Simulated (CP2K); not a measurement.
# Inner-shell spectrum of 4-vinylpyridine, part 2 of 2

Wanted: line positions and strengths at the N K edge of 4-vinylpyridine.

CP2K 2026.2; core excitations of 4-vinylpyridine by linear-response TDDFT with core-valence separation.

So far. Step 4 (GW2X correction, N K edge): Against PBEh(45%) in aug-cc-pVDZ, the leading line moves by +4.73 eV, to 399.39 eV. Step 5 (Another functional, N K edge): Against PBEh(45%) in aug-cc-pVDZ, the leading line moves by +4.83 eV, to 399.49 eV; the strength of N6's goes from 0.0493 to 0.0582. The next line of N6 over the strength cut lies 6.53 eV higher, against 4.96.

### 6. Another basis, N K edge

Level of this step: core excitations by linear-response TDDFT with core-valence separation, all-electron GAPW, PBEh(45%) (CP2K).

Changed: basis from aug-cc-pVDZ to aug-pc-1.

run.inp

```
&GLOBAL
  PROJECT mol
  RUN_TYPE ENERGY
  PRINT_LEVEL LOW
  PREFERRED_DIAG_LIBRARY SCALAPACK
&END GLOBAL
&FORCE_EVAL
  &DFT
    BASIS_SET_FILE_NAME EMSL_BASIS_SETS
    POTENTIAL_FILE_NAME POTENTIAL
    AUTO_BASIS RI_XAS MEDIUM
    CHARGE 0
    &MGRID
      CUTOFF 300
      REL_CUTOFF 50
      NGRIDS 5
    &END MGRID
    &QS
      METHOD GAPW
    &END QS
    &POISSON
      PERIODIC NONE
      PSOLVER WAVELET
    &END POISSON
    &SCF
      SCF_GUESS ATOMIC
      EPS_SCF 1.0E-07
      MAX_SCF 60
    &END SCF
    &XC
      &XC_FUNCTIONAL
        &HYB_GGA_XC_PBEH
          _BETA 0.45
        &END HYB_GGA_XC_PBEH
      &END XC_FUNCTIONAL
      &HF
        FRACTION 0.45
        &MEMORY
          MAX_MEMORY 4800
        &END MEMORY
      &END HF
    &END XC
    &XAS_TDP
      &DONOR_STATES
        DEFINE_EXCITED BY_INDEX
        ATOM_LIST 6
        STATE_TYPES 1s
        N_SEARCH 8
        LOCALIZE
      &END DONOR_STATES
      TAMM_DANCOFF T
      N_EXCITED 30
      GRID N 150 200
      &KERNEL
        RI_REGION 3
        &XC_FUNCTIONAL
          &HYB_GGA_XC_PBEH
            _BETA 0.45
          &END HYB_GGA_XC_PBEH
        &END XC_FUNCTIONAL
        &EXACT_EXCHANGE
          FRACTION 0.45
        &END EXACT_EXCHANGE
      &END KERNEL
    &END XAS_TDP
    &LOCALIZE
    &END LOCALIZE
  &END DFT
  &SUBSYS
    &CELL
      ABC 15 15 15
      PERIODIC NONE
    &END CELL
    &TOPOLOGY
      &CENTER_COORDINATES
      &END CENTER_COORDINATES
    &END TOPOLOGY
    &COORD
      C    -2.474891    1.006839    0.054810
      C    -1.704042   -0.066265   -0.185568
      C    -0.243115   -0.148868   -0.066469
      C     0.578300    0.922429    0.330202
      C     1.957446    0.738490    0.405520
      N     2.586794   -0.419139    0.119614
      C     1.799113   -1.443055   -0.252493
      C     0.409157   -1.358895   -0.358381
      H    -3.555844    0.953384   -0.066905
      H    -2.065314    1.964394    0.377565
      H    -2.188387   -0.993236   -0.505971
      H     0.154783    1.894864    0.578746
      H     2.602941    1.564094    0.715577
      H     2.309892   -2.383335   -0.476821
      H    -0.166832   -2.231701   -0.669425
    &END COORD
    &KIND C
      BASIS_SET aug-pc-1
      POTENTIAL ALL
    &END KIND
    &KIND N
      BASIS_SET aug-pc-1
      POTENTIAL ALL
    &END KIND
    &KIND H
      BASIS_SET aug-pc-1
      POTENTIAL ALL
    &END KIND
  &END SUBSYS
&END FORCE_EVAL
```

The run is started by

```console
> OMP_NUM_THREADS=2 cp2k.psmp -i run.inp -o run.out
```

Numbers of over 12 decimals in the logs are rounded to 6 here.

What it wrote:

```text
 [... SCF ...]
 Total energy:                                              -325.268471
 [...]
  # Start of calculations for donor state of type 1s for atom   6 of kind N
    The following localized MO(s) have been associated with the donor state(s)
    based on the overlap with the components of a minimal STO basis:
                                             Spin   MO index     overlap(sum)
                                                1          1          0.99267
    The next best overlap for spin 1 is 0.00000 for MO with index    1
    Mulliken population analysis retricted to the associated MO(s) yields:
                                                  Spin  MO index     charge
                                                     1         1      0.993
    Calculations done:
    First singlet XAS excitation energy (eV):                394.252357
  !===========================================================================!
  !     End of TDDFPT driven X-rays absorption spectroscopy calculations      !
  !===========================================================================!
 ENERGY| Total FORCE_EVAL ( QS ) energy [hartree]           -325.268471
```

Elapsed: 1.9 min, on 2 threads of Arm Neoverse V2, shared host; peak memory 3.5 GiB.

Against PBEh(45%) in aug-cc-pVDZ, the leading line moves by -0.41 eV, to 394.25 eV; the strength of N6's goes from 0.0493 to 0.0513.

```tsv
atom	energy (eV)	states	strength, one atom
N6 (bonded to 2 C)	394.25	1	0.0513
	399.21	1	0.0059
	401.37	1	0.0027
	401.42	1	0.0034
```

### 7. Full TDDFT, N K edge

Changed: the Tamm–Dancoff approximation dropped. The orbitals of the earlier run with this functional and basis are copied in, so most of the SCF is skipped.

run.inp

```
&GLOBAL
  PROJECT mol
  RUN_TYPE ENERGY
  PRINT_LEVEL LOW
  PREFERRED_DIAG_LIBRARY SCALAPACK
&END GLOBAL
&FORCE_EVAL
  &DFT
    BASIS_SET_FILE_NAME EMSL_BASIS_SETS
    POTENTIAL_FILE_NAME POTENTIAL
    AUTO_BASIS RI_XAS MEDIUM
    CHARGE 0
    &MGRID
      CUTOFF 300
      REL_CUTOFF 50
      NGRIDS 5
    &END MGRID
    &QS
      METHOD GAPW
    &END QS
    &POISSON
      PERIODIC NONE
      PSOLVER WAVELET
    &END POISSON
    &SCF
      SCF_GUESS RESTART
      EPS_SCF 1.0E-07
      MAX_SCF 60
    &END SCF
    &XC
      &XC_FUNCTIONAL
        &HYB_GGA_XC_PBEH
          _BETA 0.45
        &END HYB_GGA_XC_PBEH
      &END XC_FUNCTIONAL
      &HF
        FRACTION 0.45
        &MEMORY
          MAX_MEMORY 4800
        &END MEMORY
      &END HF
    &END XC
    &XAS_TDP
      &DONOR_STATES
        DEFINE_EXCITED BY_INDEX
        ATOM_LIST 6
        STATE_TYPES 1s
        N_SEARCH 8
        LOCALIZE
      &END DONOR_STATES
      TAMM_DANCOFF F
      N_EXCITED 30
      GRID N 150 200
      &KERNEL
        RI_REGION 3
        &XC_FUNCTIONAL
          &HYB_GGA_XC_PBEH
            _BETA 0.45
          &END HYB_GGA_XC_PBEH
        &END XC_FUNCTIONAL
        &EXACT_EXCHANGE
          FRACTION 0.45
        &END EXACT_EXCHANGE
      &END KERNEL
    &END XAS_TDP
    &LOCALIZE
    &END LOCALIZE
  &END DFT
  &SUBSYS
    &CELL
      ABC 15 15 15
      PERIODIC NONE
    &END CELL
    &TOPOLOGY
      &CENTER_COORDINATES
      &END CENTER_COORDINATES
    &END TOPOLOGY
    &COORD
      C    -2.474891    1.006839    0.054810
      C    -1.704042   -0.066265   -0.185568
      C    -0.243115   -0.148868   -0.066469
      C     0.578300    0.922429    0.330202
      C     1.957446    0.738490    0.405520
      N     2.586794   -0.419139    0.119614
      C     1.799113   -1.443055   -0.252493
      C     0.409157   -1.358895   -0.358381
      H    -3.555844    0.953384   -0.066905
      H    -2.065314    1.964394    0.377565
      H    -2.188387   -0.993236   -0.505971
      H     0.154783    1.894864    0.578746
      H     2.602941    1.564094    0.715577
      H     2.309892   -2.383335   -0.476821
      H    -0.166832   -2.231701   -0.669425
    &END COORD
    &KIND C
      BASIS_SET aug-cc-pVDZ
      POTENTIAL ALL
    &END KIND
    &KIND N
      BASIS_SET aug-cc-pVDZ
      POTENTIAL ALL
    &END KIND
    &KIND H
      BASIS_SET aug-cc-pVDZ
      POTENTIAL ALL
    &END KIND
  &END SUBSYS
&END FORCE_EVAL
```

What it wrote:

```text
 [... SCF ...]
 Total energy:                                              -325.360798
 [...]
  # Start of calculations for donor state of type 1s for atom   6 of kind N
    The following localized MO(s) have been associated with the donor state(s)
    based on the overlap with the components of a minimal STO basis:
                                             Spin   MO index     overlap(sum)
                                                1          1          0.99102
    The next best overlap for spin 1 is 0.00000 for MO with index    1
    Mulliken population analysis retricted to the associated MO(s) yields:
                                                  Spin  MO index     charge
                                                     1         1      0.991
    Calculations done:
    First singlet XAS excitation energy (eV):                394.662234
  !===========================================================================!
  !     End of TDDFPT driven X-rays absorption spectroscopy calculations      !
  !===========================================================================!
 ENERGY| Total FORCE_EVAL ( QS ) energy [hartree]           -325.360798
```

Wall time 36 s (2 threads); peak memory 3.4 GiB.

Against PBEh(45%) in aug-cc-pVDZ, the leading lines stay where they were.

### 8. Scalar relativity, N K edge

Changed: relativity from none to ZORA.

run.inp

```
&GLOBAL
  PROJECT mol
  RUN_TYPE ENERGY
  PRINT_LEVEL LOW
  PREFERRED_DIAG_LIBRARY SCALAPACK
&END GLOBAL
&FORCE_EVAL
  &DFT
    BASIS_SET_FILE_NAME EMSL_BASIS_SETS
    POTENTIAL_FILE_NAME POTENTIAL
    AUTO_BASIS RI_XAS MEDIUM
    CHARGE 0
    &MGRID
      CUTOFF 300
      REL_CUTOFF 50
      NGRIDS 5
    &END MGRID
    &QS
      METHOD GAPW
    &END QS
    &POISSON
      PERIODIC NONE
      PSOLVER WAVELET
    &END POISSON
    &SCF
      SCF_GUESS ATOMIC
      EPS_SCF 1.0E-07
      MAX_SCF 60
    &END SCF
    &RELATIVISTIC
      METHOD ZORA
      ZORA_TYPE MP
      TRANSFORMATION ATOM
    &END RELATIVISTIC
    &XC
      &XC_FUNCTIONAL
        &HYB_GGA_XC_PBEH
          _BETA 0.45
        &END HYB_GGA_XC_PBEH
      &END XC_FUNCTIONAL
      &HF
        FRACTION 0.45
        &MEMORY
          MAX_MEMORY 4800
        &END MEMORY
      &END HF
    &END XC
    &XAS_TDP
      &DONOR_STATES
        DEFINE_EXCITED BY_INDEX
        ATOM_LIST 6
        STATE_TYPES 1s
        N_SEARCH 8
        LOCALIZE
      &END DONOR_STATES
      TAMM_DANCOFF T
      N_EXCITED 30
      GRID N 150 200
      &KERNEL
        RI_REGION 3
        &XC_FUNCTIONAL
          &HYB_GGA_XC_PBEH
            _BETA 0.45
          &END HYB_GGA_XC_PBEH
        &END XC_FUNCTIONAL
        &EXACT_EXCHANGE
          FRACTION 0.45
        &END EXACT_EXCHANGE
      &END KERNEL
    &END XAS_TDP
    &LOCALIZE
    &END LOCALIZE
  &END DFT
  &SUBSYS
    &CELL
      ABC 15 15 15
      PERIODIC NONE
    &END CELL
    &TOPOLOGY
      &CENTER_COORDINATES
      &END CENTER_COORDINATES
    &END TOPOLOGY
    &COORD
      C    -2.474891    1.006839    0.054810
      C    -1.704042   -0.066265   -0.185568
      C    -0.243115   -0.148868   -0.066469
      C     0.578300    0.922429    0.330202
      C     1.957446    0.738490    0.405520
      N     2.586794   -0.419139    0.119614
      C     1.799113   -1.443055   -0.252493
      C     0.409157   -1.358895   -0.358381
      H    -3.555844    0.953384   -0.066905
      H    -2.065314    1.964394    0.377565
      H    -2.188387   -0.993236   -0.505971
      H     0.154783    1.894864    0.578746
      H     2.602941    1.564094    0.715577
      H     2.309892   -2.383335   -0.476821
      H    -0.166832   -2.231701   -0.669425
    &END COORD
    &KIND C
      BASIS_SET aug-cc-pVDZ
      POTENTIAL ALL
    &END KIND
    &KIND N
      BASIS_SET aug-cc-pVDZ
      POTENTIAL ALL
    &END KIND
    &KIND H
      BASIS_SET aug-cc-pVDZ
      POTENTIAL ALL
    &END KIND
  &END SUBSYS
&END FORCE_EVAL
```

What it wrote:

```text
 [... SCF ...]
 Total energy:                                              -325.547800
 [...]
  # Start of calculations for donor state of type 1s for atom   6 of kind N
    The following localized MO(s) have been associated with the donor state(s)
    based on the overlap with the components of a minimal STO basis:
                                             Spin   MO index     overlap(sum)
                                                1          1          0.98528
    The next best overlap for spin 1 is 0.00000 for MO with index    1
    Mulliken population analysis retricted to the associated MO(s) yields:
                                                  Spin  MO index     charge
                                                     1         1      0.984
    Calculations done:
    First singlet XAS excitation energy (eV):                395.206250
  !===========================================================================!
  !     End of TDDFPT driven X-rays absorption spectroscopy calculations      !
  !===========================================================================!
 ENERGY| Total FORCE_EVAL ( QS ) energy [hartree]           -325.547800
```

It took 2.2 min on 2 threads; peak memory 3.5 GiB.

Against PBEh(45%) in aug-cc-pVDZ, the leading line moves by +0.55 eV, to 395.21 eV.

### 9. A changed run, N K edge

In this try the input is made faulty on purpose, to show what that does.

run.inp

```
&GLOBAL
  PROJECT mol
  RUN_TYPE ENERGY
  PRINT_LEVEL LOW
  PREFERRED_DIAG_LIBRARY SCALAPACK
&END GLOBAL
&FORCE_EVAL
  &DFT
    BASIS_SET_FILE_NAME EMSL_BASIS_SETS
    POTENTIAL_FILE_NAME POTENTIAL
    AUTO_BASIS RI_XAS MEDIUM
    CHARGE 0
    &MGRID
      CUTOFF 300
      REL_CUTOFF 50
      NGRIDS 5
    &END MGRID
    &QS
      METHOD GAPW
    &END QS
    &POISSON
      PERIODIC NONE
      PSOLVER WAVELET
    &END POISSON
    &SCF
      SCF_GUESS ATOMIC
      EPS_SCF 1.0E-07
      MAX_SCF 3
    &END SCF
    &XC
      &XC_FUNCTIONAL
        &HYB_GGA_XC_PBEH
          _BETA 0.45
        &END HYB_GGA_XC_PBEH
      &END XC_FUNCTIONAL
      &HF
        FRACTION 0.45
        &MEMORY
          MAX_MEMORY 4800
        &END MEMORY
      &END HF
    &END XC
    &XAS_TDP
      &DONOR_STATES
        DEFINE_EXCITED BY_INDEX
        ATOM_LIST 6
        STATE_TYPES 1s
        N_SEARCH 8
        LOCALIZE
      &END DONOR_STATES
      TAMM_DANCOFF T
      N_EXCITED 30
      GRID N 150 200
      &KERNEL
        RI_REGION 3
        &XC_FUNCTIONAL
          &HYB_GGA_XC_PBEH
            _BETA 0.45
          &END HYB_GGA_XC_PBEH
        &END XC_FUNCTIONAL
        &EXACT_EXCHANGE
          FRACTION 0.45
        &END EXACT_EXCHANGE
      &END KERNEL
    &END XAS_TDP
    &LOCALIZE
    &END LOCALIZE
  &END DFT
  &SUBSYS
    &CELL
      ABC 15 15 15
      PERIODIC NONE
    &END CELL
    &TOPOLOGY
      &CENTER_COORDINATES
      &END CENTER_COORDINATES
    &END TOPOLOGY
    &COORD
      C    -2.474891    1.006839    0.054810
      C    -1.704042   -0.066265   -0.185568
      C    -0.243115   -0.148868   -0.066469
      C     0.578300    0.922429    0.330202
      C     1.957446    0.738490    0.405520
      N     2.586794   -0.419139    0.119614
      C     1.799113   -1.443055   -0.252493
      C     0.409157   -1.358895   -0.358381
      H    -3.555844    0.953384   -0.066905
      H    -2.065314    1.964394    0.377565
      H    -2.188387   -0.993236   -0.505971
      H     0.154783    1.894864    0.578746
      H     2.602941    1.564094    0.715577
      H     2.309892   -2.383335   -0.476821
      H    -0.166832   -2.231701   -0.669425
    &END COORD
    &KIND C
      BASIS_SET aug-cc-pVDZ
      POTENTIAL ALL
    &END KIND
    &KIND N
      BASIS_SET aug-cc-pVDZ
      POTENTIAL ALL
    &END KIND
    &KIND H
      BASIS_SET aug-cc-pVDZ
      POTENTIAL ALL
    &END KIND
  &END SUBSYS
&END FORCE_EVAL
```

What it wrote:

```text
[banner, memory and clock lines left out]
 [... set-up lines ...]
 [... banner ...]
 TOTAL NUMBERS AND MAXIMUM NUMBERS
  Total number of            - Atomic kinds:                                   3
                             - Atoms:                                         15
                             - Shell sets:                                    99
                             - Shells:                                       107
                             - Primitive Cartesian functions:                185
                             - Cartesian basis functions:                    263
                             - Spherical basis functions:                    247
  Maximum angular momentum of the orbital basis functions:                     2
 SCF PARAMETERS         Density guess:                                    ATOMIC
                        max_scf:                                               3
                        max_scf_history:                                       0
                        max_diis:                                              4
                        eps_scf:                                        1.00E-07
                        eps_scf_history:                                0.00E+00
                        eps_diis:                                       1.00E-01
                        eps_eigval:                                     1.00E-05
                        level_shift [a.u.]:                             0.000000
                        Mixing method:                           DIRECT_P_MIXING
                        No outer SCF
 Extrapolation method: initial_guess
 Number of electrons:                                                         56
 Number of occupied orbitals:                                                 28
 Number of molecular orbitals:                                                28
 Number of orbital functions:                                                247
 Number of independent orbital functions:                                    247
 SCF WAVEFUNCTION OPTIMIZATION
  Step     Update method      Time    Convergence         Total energy    Change
     1 P_Mix/Diag. 0.40E+00   28.1     4.13336624      -327.8361520349 -3.28E+02
     2 P_Mix/Diag. 0.40E+00    5.3     1.59702414      -326.5443142315  1.29E+00
     3 P_Mix/Diag. 0.40E+00    5.3     0.90160651      -325.9567735346  5.88E-01
  Leaving inner SCF loop after reaching     3 steps.
  Electronic density on regular grids:        -41.1515352617       14.8484647383
  Core density on regular grids:               56.0000000000       -0.0000000000
  Hard and soft densities (Lebedev):         -371.4480072893     -356.5995421717
  Total Rho_soft + Rho1_hard - Rho1_soft      -56.0000003793
  Total charge density (r-space):              -0.0000003793
  Total Rho_soft + Rho0_soft (g-space):        -0.0000004615
  Overlap energy of the core charge distribution:               1.50665e-05
  Self energy of the core charge distribution:               -261.462121
  Core Hamiltonian energy:                                    -57.097849
  Hartree energy:                                             104.632074
  Exchange-correlation energy:                                -10.381070
  Hartree-Fock Exchange energy:                               -20.260246
  GAPW| Exc from hard and soft atomic rho1:                   -16.155262
  GAPW| local Eh = 1 center integrals:                        -65.232316
  Total energy:                                              -325.956774
 *******************************************************************************
 *   ___                                                                       *
 *  /   \                                                                      *
 * [ABORT]                                                                     *
 *  \___/     SCF run NOT converged. To continue the calculation regardless,   *
 *    |             please set the keyword IGNORE_CONVERGENCE_FAILURE.         *
 *  O/|                                                                        *
 * /| |                                                                        *
 * / \                                                            qs_scf.F:702 *
 *******************************************************************************
```

Wall time 42 s (2 threads); peak memory 3.3 GiB.

The run stopped without converging, so none of its numbers is a property of the system.

The fault put into the input: the SCF is cut at three steps.

### 10. The N K edge level by level

```tsv
level	exact exchange (%)	N6 (eV)
PBEh(45%)	45	394.66
PBEh(60%)	60	399.49
PBEh(45%) + GW2X	45	399.39
```

Leading lines.

### 11. Summary of results

```yaml
n_1s_ionisation_energy_pbeh_45_gw2x: N6 405.29 eV
n_k_edge_leading_lines_pbeh_45_gw2x: N6 399.39 eV
```

In words: ZORA raises the N K line by 0.55 eV in this basis. At the N K edge the leading line of N6 moves from 394.7 eV (PBEh(45%)) to 399.5 eV (PBEh(60%)); with GW2X it lies at 399.4 eV (PBEh(45%)). Lines are vertical, at one geometry, with no vibrational structure. GW2X ionisation energies and lines can be off by 1 to 2 eV either way, and a good line position may hide errors that cancel. These values hold no scalar relativity, about 0.2 eV for N 1s. Rydberg lines, and the discretised continuum above threshold, depend on the basis and the box.

[Banner, clock and machine lines of the logs are left out without a mark of their own.]

[Logs are printed without paths, hosts, clocks, repeated set-up lines and the standing remarks that a program may print on its own settings, such as how far it seeks lower states.]

[Hosts, paths, dates, database ids (printed as entryN), source tags and the programs' standing remarks are cut or masked in the printed files.]
